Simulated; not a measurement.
Entries from a set of simulations; values are calculated unless marked as measured. Some values are withheld and marked by numbers in brackets.

## Cs3N (model cell, started as BiF3 type): from the cell to its phonons

The structure is cubic, space group Fm-3m (No. 225). Conventional cell: a = 7.996 Å, b = 7.996 Å, c = 7.996 Å, α = 90.00°, β = 90.00°, γ = 90.00°. Nearest to N lie 14 Cs at 3.46 to 4.00 Å. Cs has 4 N at 3.46 Å and 4 Cs at 3.46 Å nearest. Nearest to Cs lie 8 Cs at 3.46 Å and 6 N at 4.00 Å. Farther neighbours and most contacts between anions are not listed.

```xyz
4
Lattice="0.0000 3.9978 3.9978 3.9978 0.0000 3.9978 3.9978 3.9978 0.0000" Properties=species:S:1:pos:R:3 pbc="T T T"
N     0.0000    0.0000    0.0000
Cs    1.9989    1.9989    1.9989
Cs    5.9968    5.9968    5.9968
Cs    3.9978    3.9978    3.9978
```

* method: DFT PBEsol, scalar-relativistic, plane waves, norm-conserving pseudopotentials
* program: unnamed code
* settings of one run: cutoff 1142.88 eV, 8×8×8 k-mesh, fixed occupations
* cost: 4 runs, 4.5 min in all on 4 threads of Arm Neoverse V2, shared host (the runs of this entry)
* notes: The structure was built from a prototype and need not be the compound’s stable phase. The program’s warnings: metallic iterate. Spin-orbit coupling is left out, which can matter for the heavy elements here. The starting cell was built on a prototype and not taken from a measurement, so the phase need not exist. These are harmonic frequencies at zero temperature: anharmonic shifts, linewidths and thermal expansion are left out.
* space group after relaxation (within 0.01 Å): Fm-3m
* volume per atom: 31.9 Å³
* gap on the k-mesh: 0.267 eV
* highest optical mode at the zone centre (no LO-TO term): 102 cm⁻¹
* top of the zone-centre spectrum with the field: [1]
* lowest optical zone-centre mode: -124 cm⁻¹
* mean high-frequency dielectric constant: 12.4
* largest Born charge (third of the trace): -3.73 e
* imaginary modes at Γ (the only wavevector solved): yes

Fill in the bracketed values.

[1] top of the zone-centre spectrum with the field (Cs3N (model cell, started as BiF3 type)): 130 cm⁻¹. With the macroscopic field of the longitudinal modes the top of the zone-centre spectrum lies at 130 cm⁻¹, against 102 cm⁻¹ without it.

[Logs are printed without paths, hosts, clocks, repeated set-up lines and the standing remarks that a program may print on its own settings, such as how far it seeks lower states.]

[Hosts, paths, dates, database ids (printed as entryN), source tags and the programs' standing remarks are cut or masked in the printed files.]
